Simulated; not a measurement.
# Simulated STM of Al(100)-c(2x2)-Cu surface alloy, part 3 of 3

Aim: Tersoff-Hamann images and vacuum spectra of Al(100)-c(2x2)-Cu surface alloy.

Plane-wave DFT, LDA, built-in PAW (the session's first sound run).

So far, work function, upper face (eV): step 2 (relaxing the slab) 4.56; step 3 (band densities for the images) 4.58.

## 4. Varying the input

Level of this step: plane-wave DFT, LDA, built-in PAW; Tersoff-Hamann images.

A run with a changed input: it repeats the earlier run that gave the images with kpoints.mp_grid.grid from [16, 16, 1] to [4, 4, 1]; its output block differs too.

The input, input.yaml:

```yaml
crystal:
  lattice:
    - [4.05, 0.0, 0.0]
    - [0.0, 4.05, 0.0]
    - [0.0, 0.0, 23.551]
  atoms:
    - { symbol: Al, position: [0.0, 0.5, 0.3609188569] }
    - { symbol: Al, position: [0.5, 0.0, 0.3609188569] }
    - { symbol: Al, position: [0.0, 0.0, 0.446902467] }
    - { symbol: Al, position: [0.5, 0.5, 0.446902467] }
    - { symbol: Al, position: [0.0, 0.5, 0.5337746468] }
    - { symbol: Al, position: [0.5, 0.0, 0.5337746468] }
    - { symbol: Al, position: [0.0, 0.0, 0.616137449] }
    - { symbol: Cu, position: [0.5, 0.5, 0.5965643797] }
kpoints:
  mp_grid: { grid: [4, 4, 1] }
hamiltonian:
  xc: lda
scf:
  occupations: { method: fermi_dirac, width: 0.05 }
  convergence: { dr2_threshold: 1.0e-09 }
  n_extra_bands: 18
efield:
  axis: 3
  dipole_correction: true
  ramp_position: 0.97
  ramp_width: 0.06
output:
  band_densities: [{ e_range: [-0.7, 0] }, { e_range: [0, 0.7] }]
  write_potential: true
  write_density: true
  volumetric_format: npy
```

Launch:

```bash
dft run input.yaml --threads 2 --pin off --max-ram 3072MiB --backend cpu --events-out ev --progress --plain --runs-dir out
```

Numbers of over 12 decimals in the logs are rounded to 6 here.

Log:

```text
[...]
Crystal: 8 atoms, lattice volume = 386.295 Å³
Basis set: ecut = 420 eV, 7575 PW (Γ)
Bands: 38, of which v1, the nominal top of the filled ones, is band 20 counted from 1 (19 counted from 0)
Symmetry: 8 space group operations
[...]
k-points: 6 of 16
[...]
SCF iter   1: F=—  HF=-10143.374007 eV  |F-HF|=—  |Δ(HF+E_count)|=         —  Δρ=4.72e-3  dr2=2.98e-1  ethr=1.77e-3  p=-0.005 e·Å  D=-2.16e-3 V/Å  ΔV_dip=0.05 eV  dr2_dipole=2.02e-2  V_vac-E_F(+/−)=4.66/4.61 eV  ⟨swp⟩=8.7  Hψ=1294  notcnv=0  defer=26
[...]
SCF iter  10: F=-10143.346381 eV  HF=-10143.346381 eV  |F-HF|=4.64e-10  |Δ(HF+E_count)|=   6.71e-8  Δρ=4.98e-7  dr2=7.63e-10  ethr=2.50e-12  p=0.001 e·Å  D=3.69e-4 V/Å  ΔV_dip=-0.01 eV  dr2_dipole=7.43e-13  V_vac-E_F(+/−)=4.63/4.64 eV  ⟨swp⟩=25.5  Hψ=1514  notcnv=0
the search or the solves at the SCF's close seem to have found levels that the self-consistency loop had missed (the run counts 1). By its estimate they hold under 1e-12 electrons; where the run keeps them, the occupations were computed again with them
SCF 1 converged in 10 iterations: F = -10143.346381 eV  dr2 = 7.63e-10
[...]
SCF converged after 10 iterations
Free energy (F): -10143.346381 eV
[...]
Internal energy: -10143.301116 eV  (E = F + TS)
E sigma→0 (E₀):  -10143.323749 eV
Entropy (-TS):   -0.045265 eV (-5.658 meV/atom)
Fermi energy:    -0.288363 eV
Dipole field:    D = 0.000368 V/Å  (p = 0.000786 e·Å, saw-weighted, corrected)
Work function:   Φ+ = 4.6303 eV   Φ− = 4.6389 eV
[...]
--- Band table (eV; the first three rows and the last of 6) ---
  k-point 0: bands = [... 16 lower, -0.9896, -0.9843, -0.9494, -0.9494, 0.5201, 1.0219, 1.2648, 1.2648, ... 14 higher]
  k-point 1: bands = [... 16 lower, -1.6713, -0.8529, -0.4216, -0.3660, 0.9918, 1.3597, 1.8410, 2.3263, ... 14 higher]
  k-point 2: bands = [... 16 lower, -1.2894, -0.2352, -0.2064, 0.4794, 0.9324, 1.0528, 1.2524, 1.2535, ... 14 higher]
  k-point 5: bands = [... 16 lower, -3.2957, -2.4368, -2.4368, -1.9394, -1.7398, 0.1054, 0.5550, 0.5550, ... 14 higher]
--- Band densities, each state counted as filled ---
  window                                       electrons  max residual (eV)  cut levels
  e_range: [-0.7, 0]                            2.875000             4.7e-6           0
  e_range: [0, 0.7]                             1.625000             4.0e-4           0
```

Elapsed: 11 s, on 2 threads of Arm Neoverse N1, shared host; peak memory 0.51 GiB; 19 s of CPU time.

```
                                    quantity  this run  earlier run  difference
              work function, upper face (eV)     4.630        4.582       0.048
               dipole along the normal (e·Å)   7.86e-4    -0.005429      0.0062
              decay constant at -0.7 V (Å⁻¹)     1.178        1.206      -0.028
corrugation at -0.7 V, setpoint from 3 Å (Å)    0.1816       0.4542       -0.27
              decay constant at +0.7 V (Å⁻¹)     1.182        1.200      -0.018
corrugation at +0.7 V, setpoint from 3 Å (Å)    0.5265       0.4313       0.095
```

What moves beyond 0.01 in its unit (for the dipole 0.5 % and 5e-5 e·Å, for corrugations under 0.1 Å a tenth of their size): dipole along the normal (+0.00621 e·Å), corrugation at -0.7 V, setpoint from 3 Å (-0.273 Å), corrugation at +0.7 V, setpoint from 3 Å (+0.0953 Å), work function, upper face (+0.0481 eV) and decay constant at -0.7 V (-0.028 Å⁻¹), among others.

The change shows in the results, which are not taken further.

## 5. Varying the input: efield.ramp_width = 0.04 and efield.amplitude = -0.1

Another changed input: it repeats the earlier run that gave the images with efield.ramp_width from 0.06 to 0.04 and efield.amplitude to -0.1; its output block differs too.

Edit input.yaml of step 4 so:

```diff
@@ -15,3 +15,3 @@
 kpoints:
-  mp_grid: { grid: [4, 4, 1] }
+  mp_grid: { grid: [16, 16, 1] }
 hamiltonian:
@@ -26,3 +26,4 @@
   ramp_position: 0.97
-  ramp_width: 0.06
+  ramp_width: 0.04
+  amplitude: -0.1
 output:
```

Log:

```text
[...]
Crystal: 8 atoms, lattice volume = 386.295 Å³
Basis set: ecut = 420 eV, 7575 PW (Γ)
Bands: 38, of which v1, the nominal top of the filled ones, is band 20 counted from 1 (19 counted from 0)
Symmetry: 8 space group operations
[...]
k-points: 45 of 256
[...]
SCF iter   1: F=—  HF=-10147.191799 eV  |F-HF|=—  |Δ(HF+E_count)|=         —  Δρ=1.10e-1  dr2=6.03e1  ethr=3.10e-3  p=-0.081 e·Å  D=-3.79e-2 V/Å  ΔV_dip=0.89 eV  dr2_dipole=4.38e0  V_vac-E_F(+/−)=5.51/6.82 eV  ⟨swp⟩=8.6  Hψ=10340  notcnv=0  defer=157
[...]
SCF iter  12: F=-10143.306204 eV  HF=-10143.306204 eV  |F-HF|=1.40e-10  |Δ(HF+E_count)|=  4.60e-10  Δρ=2.97e-7  dr2=2.46e-10  ethr=2.50e-12  p=-0.089 e·Å  D=-4.18e-2 V/Å  ΔV_dip=0.98 eV  dr2_dipole=1.09e-15  V_vac-E_F(+/−)=3.92/5.13 eV  ⟨swp⟩=19.0  Hψ=10374  notcnv=0
SCF 1 converged in 12 iterations: F = -10143.306204 eV  dr2 = 2.46e-10
[...]
SCF converged after 12 iterations
Free energy (F): -10143.306204 eV
[...]
Internal energy: -10143.279166 eV  (E = F + TS)
E sigma→0 (E₀):  -10143.292685 eV
Entropy (-TS):   -0.027039 eV (-3.380 meV/atom)
Fermi energy:    -0.164890 eV
Dipole field:    D = -0.041781 V/Å  (p = -0.089195 e·Å, saw-weighted, corrected)
Work function:   not extracted (applied field tilts the vacuum); planar V_es + V_field profile in the machine report
[...]
--- Band table (eV; the first three rows and the last of 45) ---
  k-point 0: bands = [... 16 lower, -1.0934, -1.0678, -0.9896, -0.9896, 0.4682, 0.9720, 1.2141, 1.2141, ... 14 higher]
  k-point 1: bands = [... 16 lower, -1.3645, -0.9997, -0.9518, -0.4945, 0.6790, 0.7120, 1.2507, 1.3651, ... 14 higher]
  k-point 2: bands = [... 16 lower, -1.3129, -0.9125, -0.8397, -0.0931, 0.4718, 0.9318, 1.3601, 2.0161, ... 14 higher]
  k-point 44: bands = [... 16 lower, -3.3050, -2.4890, -2.4890, -1.9501, -1.7999, 0.0954, 0.5132, 0.5132, ... 14 higher]
--- Band densities, each state counted as filled ---
  window                                       electrons  max residual (eV)  cut levels
  e_range: [-0.7, 0]                            2.687500             6.8e-6           0
  e_range: [0, 0.7]                             2.671875             4.6e-4           0
```

The job ended after 85 s (2 threads; peak memory 0.99 GiB; 2.8 min of CPU time).

Numbers from this step:

- energy at zero smearing: -10143.2927 eV
- dipole along the normal: -0.08919 e·Å
- decay constant at -0.7 V: 1.171 Å⁻¹
- decay constant at +0.7 V: 1.165 Å⁻¹

Tip height over the top atom over a1 and a2. Constant current at the density 2.754e-04 e/Å^3, sample bias -0.7 V.

Values in Å, 12 rows by 16 columns, each cell a mean:
```
3.22 3.21 3.18 3.14 3.08 3.02 2.96 2.92 2.91 2.93 2.99 3.05 3.11 3.16 3.20 3.22
3.19 3.18 3.15 3.11 3.05 2.99 2.94 2.90 2.89 2.91 2.96 3.02 3.08 3.13 3.16 3.19
3.12 3.11 3.09 3.05 3.00 2.94 2.89 2.86 2.85 2.87 2.92 2.97 3.02 3.07 3.10 3.12
3.05 3.04 3.01 2.98 2.93 2.89 2.85 2.82 2.82 2.83 2.87 2.91 2.95 2.99 3.02 3.04
2.96 2.95 2.93 2.90 2.87 2.84 2.81 2.79 2.79 2.80 2.82 2.85 2.89 2.92 2.94 2.96
2.92 2.91 2.89 2.87 2.84 2.81 2.79 2.78 2.78 2.78 2.80 2.82 2.85 2.88 2.90 2.91
2.93 2.92 2.90 2.88 2.85 2.82 2.80 2.78 2.78 2.79 2.81 2.83 2.86 2.89 2.91 2.93
2.99 2.98 2.96 2.93 2.89 2.86 2.82 2.80 2.80 2.81 2.84 2.87 2.91 2.95 2.97 2.99
3.08 3.07 3.04 3.01 2.96 2.91 2.87 2.84 2.83 2.85 2.89 2.93 2.98 3.02 3.06 3.08
3.15 3.14 3.11 3.07 3.02 2.96 2.91 2.88 2.87 2.89 2.93 2.99 3.04 3.09 3.13 3.15
3.21 3.20 3.17 3.12 3.07 3.01 2.95 2.91 2.90 2.92 2.97 3.03 3.09 3.14 3.18 3.20
3.23 3.22 3.19 3.14 3.09 3.02 2.96 2.92 2.91 2.94 2.99 3.05 3.12 3.17 3.20 3.23
```
Columns: a1 from 0 to 0.967; rows upwards: a2 from 0 to 0.967.

Tip height over the top atom over a1 and a2. Constant current at the density 3.361e-04 e/Å^3, sample bias +0.7 V.

Ten even steps from '_' (2.81 Å) to '@' (3.25 Å), each cell a mean:
```
@@@@@@@@%%%%####**++==--::::......::::--==++**####%%%%@@@@@@
@@@@@@@@%%%%##****++==--::::......::::--==++****##%%%%@@@@@@
@@@@%%%%%%####**++====--::..........::--====++**####%%%%%%@@
%%%%%%####****++++==--::::..........::::--==++++****####%%%%
######******++++==----::......__......::----==++++******####
******++++++====--::::......______......::::--====++++++****
++++========----::::......__________......::::----========++
==----------::::::....__________________....::::::----------
::::::::::::........______________________........::::::::::
::::::..........______________________________..........::::
..............__________________________________............
::..............______________________________..............
::::::::::::......__________________________......::::::::::
----------::::::......__________________......::::::--------
==========------::::....______________....::::------========
**++++++++====----::::....__________....::::----====++++++++
####******++++====--::::......__......::::--====++++******##
%%%%######****++====--::::..........::::--====++****######%%
%%%%%%%%####****++==----::..........::----==++****####%%%%%%
@@@@@@%%%%%%##**++++==--::::......::::--==++++**##%%%%%%@@@@
@@@@@@@@%%%%####**++==--::::......::::--==++**####%%%%@@@@@@
@@@@@@@@@@%%####**++==--::::......::::--==++**####%%@@@@@@@@
```
Columns: a1 from 0 to 0.967; rows upwards: a2 from 0 to 0.967.

```
                                    quantity  this run  earlier run  difference
               dipole along the normal (e·Å)  -0.08919    -0.005429      -0.084
              decay constant at -0.7 V (Å⁻¹)     1.171        1.206      -0.035
corrugation at -0.7 V, setpoint from 3 Å (Å)    0.4622       0.4542      0.0080
              decay constant at +0.7 V (Å⁻¹)     1.165        1.200      -0.035
corrugation at +0.7 V, setpoint from 3 Å (Å)    0.4363       0.4313      0.0050
```

The applied field differs between the two, so the dipoles differ in any case.

Besides the dipole, what moves beyond 0.01 in its unit (for the dipole 0.5 % and 5e-5 e·Å, for corrugations under 0.1 Å a tenth of their size): decay constant at +0.7 V (-0.0346 Å⁻¹) and decay constant at -0.7 V (-0.0346 Å⁻¹).

## 6. Results

```json
{
  "work function": "4.58 eV",
  "filled states, sample bias -0.2 V, setpoint the mean density at 3 Å": "corrugation 0.69 Å, highest over Al",
  "filled states, sample bias -0.2 V, setpoint the mean density at 5 Å": "corrugation 0.32 Å, highest over Al",
  "filled states, sample bias -0.7 V, setpoint the mean density at 3 Å": "corrugation 0.45 Å, highest over Al",
  "filled states, sample bias -0.7 V, setpoint the mean density at 5 Å": "corrugation 0.20 Å, highest over Al",
  "filled states, sample bias -1.5 V, setpoint the mean density at 3 Å": "corrugation 0.42 Å, highest over Al",
  "filled states, sample bias -1.5 V, setpoint the mean density at 5 Å": "corrugation 0.17 Å, highest over Al",
  "empty states, sample bias +0.2 V, setpoint the mean density at 3 Å": "corrugation 0.23 Å, highest over Al",
  "empty states, sample bias +0.2 V, setpoint the mean density at 5 Å": "corrugation 0.070 Å, highest over Al",
  "empty states, sample bias +0.7 V, setpoint the mean density at 3 Å": "corrugation 0.43 Å, highest over Al",
  "empty states, sample bias +0.7 V, setpoint the mean density at 5 Å": "corrugation 0.24 Å, highest over Al",
  "empty states, sample bias +1.5 V, setpoint the mean density at 3 Å": "corrugation 0.44 Å, highest over Al",
  "empty states, sample bias +1.5 V, setpoint the mean density at 5 Å": "corrugation 0.23 Å, highest over Al"
}
```

What this shows: The bright spots lie over Al in the filled states and over Al in the empty states, with corrugations from 0.070 to 0.69 Å. Between 3 and 5 Å the density falls as exp(−2κz) with κ from 1.19 to 1.21 Å⁻¹, so the current drops by a factor of 11 to 11 per ångström. The Tersoff-Hamann model takes an s-wave tip and leaves out forces between tip and sample. The in-plane cell was held at the value typed in, not relaxed.

[Logs are printed without paths, hosts, clocks, repeated set-up lines and the standing remarks that a program may print on its own settings, such as how far it seeks lower states.]

[Hosts, paths, dates, database ids (printed as entryN), source tags and the programs' standing remarks are cut or masked in the printed files.]
